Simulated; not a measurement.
# What other settings do to the phonons of Ba(110) slab, 5 layers, part 2 of 2

Wanted: the effect of changed and faulty phonon settings on Ba(110) slab, 5 layers.

DFT LDA, scalar-relativistic, plane waves, PAW.

So far, highest frequency on the path or at a solved wavevector (cm⁻¹): step 3 (phonons on a q mesh) 85.5.

## 4. Test: field response on

The change under test: field response on. The response to a static field needs a gap. Against the base run the input also has no q mesh and a cap on SCF iterations.

Input file input.yaml:

```yaml
crystal:
  lattice:
    - [2.3015134773, 3.4258914366, 0.0]
    - [-2.3015134773, 3.4258914366, 0.0]
    - [0.0, 0.0, 52.1974011064]
  atoms:
    - { symbol: Ba, position: [0.0, 0.0, 0.1311883951] }
    - { symbol: Ba, position: [0.5, 0.5, 0.1954043717] }
    - { symbol: Ba, position: [0.0, 0.0, 0.2605369178] }
    - { symbol: Ba, position: [0.5, 0.5, 0.3256694639] }
    - { symbol: Ba, position: [0.0, 0.0, 0.3898854405] }
  periodic: [true, true, false]
kpoints:
  mp_grid: { grid: [8, 8, 1] }
hamiltonian:
  xc: lda
scf:
  occupations: { method: methfessel_paxton, width: 0.15 }
  max_iter: 70
output:
  eigenvalues: true
phonons:
  method: dfpt
  dielectric: true
```

Run with:

```console
> dft run input.yaml --threads 8 --pin off --max-ram 14336MiB --backend cpu --events-out ev --progress --plain --runs-dir out
```

Numbers of over 12 decimals in the logs are rounded to 6 here.

Output:

```text
Warning: phonons.dielectric: true without phonons.rigid_motions: the static dielectric tensor ε⁰ will be withheld (ε∞, Z* and the rows of modes are given); for a crystal or a slab, whose only rigid motions are the translations, set phonons.rigid_motions: translations
Warning: crystal.symmetry: narrowed to the stabiliser of the run's FFT grids — unitary ops 8 → 4. A phonons.method: dfpt run fills in the rows of the dynamical matrix that it does not solve by its symmetry operations, which is exact only for operations that map its FFT grids onto themselves: filled in by any other, the frequencies could depend on the order in which like atoms are typed, or, by more than the grids' own error, on where the crystal sits among the grids' points. Excluded: 4 operations. The run can therefore solve more perturbations, solve them on more k-points, or both, and cost more. [rest of the remark cut]
Engine: dft, aarch64-unknown-linux-gnu
Pseudopotentials: kind: paw
Pseudopotential: Ba, paw, valence charge 10, recommended cutoff 420 eV (normal), Ba.paw
Functional definition: SPW92
  exchange = slater_x
  correlation = pw_c
Crystal: 5 atoms, lattice volume = 823.125 Å³
Basis set: ecut = 420 eV, 16003 PW (Γ), exchange–correlation on 60×60×720 points (8 copies of the dense FFT grid, shifted against one another)
Bands: 30, of which v1, the nominal top of the filled ones, is band 25 counted from 1 (24 counted from 0)
Symmetry: 8 space group operations
k-points: 34 of 64 (irreducible under 1 space group operation, time reversal used)
Non-local potential: Ba, projectors of the file, l = 0: 3, l = 1: 2, l = 2: 2, l = 3: 2
PAW form: soft (Blöchl's): semilocal exchange-correlation on the pseudo side does not see the compensation charge
PAW frozen core: Ba, regenerated for the run's functional, and the local potential with it (the file was generated under x = pbe(κ = 0.804, μ = 0.219515), c = pbe(β = 0.066725))
PAW one-centre angular grid: Ba, 194 points (default); XC on 64 Gauss nodes
Initial density: superposition of atomic densities (neutral atoms: chi_scale 0, normalization atom), corrected by the library's trained network
Initial wavefunctions: pseudopotential atomic-orbital guess
Functional: x = slater, c = lda
SCF iter   1: F=—  HF=-28897.104220 eV  |F-HF|=—  |Δ(HF+E_count)|=         —  Δρ=2.06e-3  dr2=3.10e-2  ethr=1.77e-3  ⟨swp⟩=21.3  Hψ=22938  notcnv=0
automatic band count: the SCF goes on with 35 bands, as 30 were too few: they end inside the smearing window of the response
preconditioner: auto → LDOS  [metal: Δε(μ)=0.021 eV  Ē_g=1.623 eV  σ=0.150 eV  W_gap=0.12  n_scr=56 (ndim 8)  ℏωp=4.1 eV  f_vac=0.629  D(μ)=4.56/eV (n_scr^D=16)  β→1.0]
[...]
SCF iter   6: F=—  HF=-28897.103846 eV  |F-HF|=—  |Δ(HF+E_count)|=   1.81e-7  S|Δr|=    0.00e0  Δρ=7.80e-6  dr2=1.83e-6  ethr=1.25e-8  ⟨swp⟩=3.1  Hψ=2531  notcnv=0  defer=7
SCF iter   7: F=—  HF=-28897.103978 eV  |F-HF|=—  |Δ(HF+E_count)|=   1.32e-4  S|Δr|=    0.00e0  Δρ=1.44e-6  dr2=5.96e-8  ethr=3.66e-9  ⟨swp⟩=2.4  Hψ=1962  notcnv=0  defer=3
SCF iter   8: F=—  HF=-28897.103978 eV  |F-HF|=—  |Δ(HF+E_count)|=   2.13e-8  S|Δr|=    0.00e0  Δρ=5.20e-7  dr2=1.28e-8  ethr=1.19e-10  ⟨swp⟩=3.2  Hψ=2320  notcnv=0  defer=3
SCF iter   9: F=—  HF=-28897.103978 eV  |F-HF|=—  |Δ(HF+E_count)|=   4.04e-9  S|Δr|=    0.00e0  Δρ=1.24e-7  dr2=4.61e-10  ethr=2.55e-11  ⟨swp⟩=1.9  Hψ=1551  notcnv=0  defer=3
SCF iter  10: F=-28897.103978 eV  HF=-28897.103978 eV  |F-HF|=6.91e-11  |Δ(HF+E_count)|=  1.75e-10  S|Δr|=    0.00e0  Δρ=3.04e-8  dr2=1.59e-11  ethr=1.00e-12  ⟨swp⟩=21.5  Hψ=9744  notcnv=0
SCF 1 converged in 10 iterations: F = -28897.103978 eV  dr2 = 1.59e-11
[...]
Step failed. What follows is not a result of the run: it is the report of the last solve that finished, which converged after 10 SCF iterations.
Free energy (F): -28897.103978 eV
Harris-Foulkes:  -28897.103978 eV  (|F-HF|=6.91e-11)
Internal energy: -28897.113195 eV  (E = F + TS)
E sigma→0 (E₀):  -28897.106282 eV
Entropy (-TS):   0.009217 eV (1.843 meV/atom)
Fermi energy:    -2.590023 eV
Step filling:    the computed levels leave a gap of 0.0000 eV = 0.0 smearing widths at the electron count; against every level under it full and every level over it empty, smearing changes F+E_penalty+E_count by +0.579 meV and its σ→0 estimate by -1.725 meV
--- Per-component energies (eV) ---
  E_band       = -839.979868
  E_kinetic    = 837.195511
  E_local      = -109183.340417  (includes V_loc(G=0)·N_el)
  E_nonlocal   = 302.233354
  E_hartree    = 54033.961910
  E_xc         = -827.434656
  E_vxc        = -670.365768  (∫ρ·V_xc dr)
  E_paw        = -25288.975674  (= ΣΔE_a)
  E_vpaw       = -193.627171  (= ΣTr[D̂ρ^β])
  E_aug_tail   = -0.000011  (compensation charges beyond the density's cutoff)
  E_ewald      = 51227.834210
  E_core_change = 1.412578  (= ΣΔE_core)
  E_smearing   = 0.009217  (= −TS)
  E_closure    = 0.000000  (closes the sum)
  Σ components = -28897.103978   (vs F -28897.103978, Δ=0.00e0)
--- Band table (eV; the first three rows and the last of 34) ---
  k-point 0: bands = [... 21 lower, -4.9350, -4.4228, -3.9296, -3.6600, -2.2136, -2.1867, -1.7083 (-1.7083°), -1.6124 (-1.6124°), ... 6 higher]
  k-point 1: bands = [... 21 lower, -4.6809, -4.1808, -3.6758, -3.3851, -2.1698, -2.1316, -1.7570 (-1.7570°), -1.6918 (-1.6918°), ... 6 higher]
  k-point 2: bands = [... 21 lower, -4.0800, -3.6818, -3.2168, -2.8257, -2.1582, -2.1179, -1.9137, -1.8934, ... 6 higher]
  k-point 33: bands = [... 21 lower, -3.2961, -3.2643, -3.2596, -3.0777, -2.9904, -2.9786, -2.4207, -1.6790, ... 6 higher]
  ° read free of the cell's end (the report's vacuum.weakly_bound_levels)
End of that report.
Error: Γ-DFPT ε∞ and Z* are undefined for a ground state with partly filled bands, as here, since free carriers in a crystal screen a static homogeneous field. In a gapped crystal the cause is smearing tails, as with the default Fermi–Dirac width of 0.1 eV at gaps under some 2 eV. If the crystal has a gap, set `scf.occupations.method: fixed`, or, in a phonon run without `phonons.dynamical_quadrupoles`, leave `phonons [...]
```

Wall time 16 s (8 threads of Arm Neoverse V2, shared host); peak memory 2.3 GiB.

The run ended with an error after its SCF cycle had converged; no result of it is taken.

The fault put into the input: a field response asked of a metal.

## 5. Test: coarser exchange-correlation grid

The change under test: coarser exchange-correlation grid. A coarse grid for exchange and correlation breaks translation symmetry slightly, which shows in the acoustic modes.

Changes to input.yaml since step 4:

```diff
@@ -18,3 +18,2 @@
   occupations: { method: methfessel_paxton, width: 0.15 }
-  max_iter: 70
 output:
@@ -23,2 +22,8 @@
   method: dfpt
-  dielectric: true
+  qmesh: [2, 2, 1]
+  temperatures: { t_max: 1000, t_step: 50 }
+  qpath:
+    path: [[0.0, 0.0, 0.0], [0.5, 0.5, 0.0], [0.63717123, 0.36282877, 0.0]]
+    npoints: 10
+basis:
+  xc_grid: 1
```

Output:

```text
Warning: crystal.symmetry: narrowed to the stabiliser of the run's FFT grids — unitary ops 8 → 4. A phonons.method: dfpt run fills in the rows of the dynamical matrix that it does not solve by its symmetry operations, which is exact only for operations that map its FFT grids onto themselves: filled in by any other, the frequencies could depend on the order in which like atoms are typed, or, by more than the grids' own error, on where the crystal sits among the grids' points. Excluded: 4 operations. The run can therefore solve more perturbations, solve them on more k-points, or both, and cost more. [rest of the remark cut]
Engine: dft, aarch64-unknown-linux-gnu
Pseudopotentials: kind: paw
Pseudopotential: Ba, paw, valence charge 10, recommended cutoff 420 eV (normal), Ba.paw
Functional definition: SPW92
  exchange = slater_x
  correlation = pw_c
Crystal: 5 atoms, lattice volume = 823.125 Å³
Basis set: ecut = 420 eV, 16003 PW (Γ)
Bands: 30, of which v1, the nominal top of the filled ones, is band 25 counted from 1 (24 counted from 0)
Symmetry: 8 space group operations
k-points: 21 of 64 (irreducible under 4 space group operations)
Non-local potential: Ba, projectors of the file, l = 0: 3, l = 1: 2, l = 2: 2, l = 3: 2
PAW form: soft (Blöchl's): semilocal exchange-correlation on the pseudo side does not see the compensation charge
PAW frozen core: Ba, regenerated for the run's functional, and the local potential with it (the file was generated under x = pbe(κ = 0.804, μ = 0.219515), c = pbe(β = 0.066725))
PAW one-centre angular grid: Ba, 194 points (default); XC on 64 Gauss nodes
Initial density: superposition of atomic densities (neutral atoms: chi_scale 0, normalization atom), corrected by the library's trained network
Initial wavefunctions: pseudopotential atomic-orbital guess
Functional: x = slater, c = lda
SCF iter   1: F=—  HF=-28897.104213 eV  |F-HF|=—  |Δ(HF+E_count)|=         —  Δρ=2.07e-3  dr2=3.09e-2  ethr=1.77e-3  ⟨swp⟩=21.7  Hψ=14362  notcnv=0
automatic band count: the SCF goes on with 35 bands, as 30 were too few: they end inside the smearing window of the response
preconditioner: auto → LDOS  [metal: Δε(μ)=0.021 eV  Ē_g=1.623 eV  σ=0.150 eV  W_gap=0.12  n_scr=56 (ndim 8)  ℏωp=4.1 eV  f_vac=0.629  D(μ)=4.56/eV (n_scr^D=16)  β→1.0]
SCF iter   2: F=—  HF=-28897.104687 eV  |F-HF|=—  |Δ(HF+E_count)|=   4.75e-4  S|Δr|=    0.00e0  Δρ=4.90e-4  dr2=4.47e-3  ethr=6.18e-5  ⟨swp⟩=2.9  Hψ=1484  notcnv=0  defer=8
SCF iter   3: F=—  HF=-28897.103884 eV  |F-HF|=—  |Δ(HF+E_count)|=   8.04e-4  S|Δr|=    0.00e0  Δρ=1.50e-4  dr2=9.55e-4  ethr=8.93e-6  ⟨swp⟩=3.5  Hψ=1732  notcnv=0  defer=8
SCF iter   4: F=—  HF=-28897.103878 eV  |F-HF|=—  |Δ(HF+E_count)|=   6.05e-6  S|Δr|=    0.00e0  Δρ=8.22e-5  dr2=1.72e-4  ethr=1.91e-6  ⟨swp⟩=1.3  Hψ=722  notcnv=0  defer=8
SCF iter   5: F=—  HF=-28897.103864 eV  |F-HF|=—  |Δ(HF+E_count)|=   1.42e-5  S|Δr|=    0.00e0  Δρ=2.24e-5  dr2=6.24e-6  ethr=3.44e-7  ⟨swp⟩=2.9  Hψ=1311  notcnv=0  defer=8
SCF iter   6: F=—  HF=-28897.103864 eV  |F-HF|=—  |Δ(HF+E_count)|=   1.87e-9  S|Δr|=    0.00e0  Δρ=8.19e-6  dr2=2.16e-6  ethr=1.25e-8  ⟨swp⟩=3.2  Hψ=1547  notcnv=0  defer=8
SCF iter   7: F=—  HF=-28897.103996 eV  |F-HF|=—  |Δ(HF+E_count)|=   1.33e-4  S|Δr|=    0.00e0  Δρ=1.46e-6  dr2=5.47e-8  ethr=4.32e-9  ⟨swp⟩=2.5  Hψ=1212  notcnv=0  defer=3
SCF iter   8: F=—  HF=-28897.103996 eV  |F-HF|=—  |Δ(HF+E_count)|=   1.88e-8  S|Δr|=    0.00e0  Δρ=5.00e-7  dr2=1.02e-8  ethr=1.09e-10  ⟨swp⟩=3.3  Hψ=1497  notcnv=0  defer=3
SCF iter   9: F=—  HF=-28897.103996 eV  |F-HF|=—  |Δ(HF+E_count)|=   1.24e-9  S|Δr|=    0.00e0  Δρ=1.22e-7  dr2=4.63e-10  ethr=2.04e-11  ⟨swp⟩=1.9  Hψ=941  notcnv=0  defer=3
SCF iter  10: F=—  HF=-28897.103996 eV  |F-HF|=—  |Δ(HF+E_count)|=  3.64e-11  S|Δr|=    0.00e0  Δρ=2.90e-8  dr2=1.16e-11  ethr=1.00e-12  ⟨swp⟩=3.5  Hψ=1483  notcnv=0  defer=2
SCF iter  11: F=-28897.103996 eV  HF=-28897.103996 eV  |F-HF|=6.18e-11  |Δ(HF+E_count)|=  3.27e-11  S|Δr|=    0.00e0  Δρ=8.72e-9  dr2=1.54e-12  ethr=1.00e-12  ⟨swp⟩=19.0  Hψ=5203  notcnv=0
SCF 1 converged in 11 iterations: F = -28897.103996 eV  dr2 = 1.54e-12
[...]
phonons: the bands overlap, so this run is a metal and interpolates without the dipole-dipole term. If the crystal is really an insulator or semiconductor, its LO-TO splitting is missing
NSCF: frozen V_eff on 21 k-points
NSCF: frozen V_eff on 21 k-points
DFPT response loops at q = (0, 0, 0) (fractional): preconditioner auto → none (partly filled bands, converged f_vac=0.631); β = 0.50; Broyden in place of MSR1
NSCF: frozen V_eff on 68 k-points
DFPT response loops at q = (0, -0.5, 0) (fractional): mixed as the last ones told, above
NSCF: frozen V_eff on 42 k-points
DFPT response loops at q = (-0.5, -0.5, 0) (fractional): mixed as the last ones told, above
```

The job ended after 7.6 min (8 threads; peak memory 4 GiB).

The run was cut off at the time limit after its SCF cycle had converged; no result of it is taken.

The program's message: “Warning: rende”

## 6. What came out

* highest optical mode at the zone centre (no LO-TO term), base: 79.4 cm⁻¹
* lowest optical zone-centre mode, base: 7.5 cm⁻¹

**Reading.** With field response on the run ended with an error: a field response asked of a metal. With coarser exchange-correlation grid the run was stopped at its time limit after 455 s, which says nothing on the setting. The q mesh stands for a supercell only 8.3 Å across, so branches between the solved wavevectors are rough. With no gap, or one that is small against the smearing, the frequencies hang on the k mesh and the smearing, most of all near Kohn anomalies. In a sheet or slab the interpolated bending branch near Γ is rough, since the rotational sum rule isn't imposed. An optical mode within 15 cm⁻¹ of zero is at the mercy of small errors in the force constants, and even its sign is uncertain. Spin-orbit coupling is left out, which can matter for the heavy elements here. The starting cell was built on a prototype and not taken from a measurement. These are harmonic frequencies at zero temperature: anharmonic shifts, linewidths and thermal expansion are left out.

[Logs are printed without paths, hosts, clocks, repeated set-up lines and the standing remarks that a program may print on its own settings, such as how far it seeks lower states.]

[Hosts, paths, dates, database ids (printed as entryN), source tags and the programs' standing remarks are cut or masked in the printed files.]
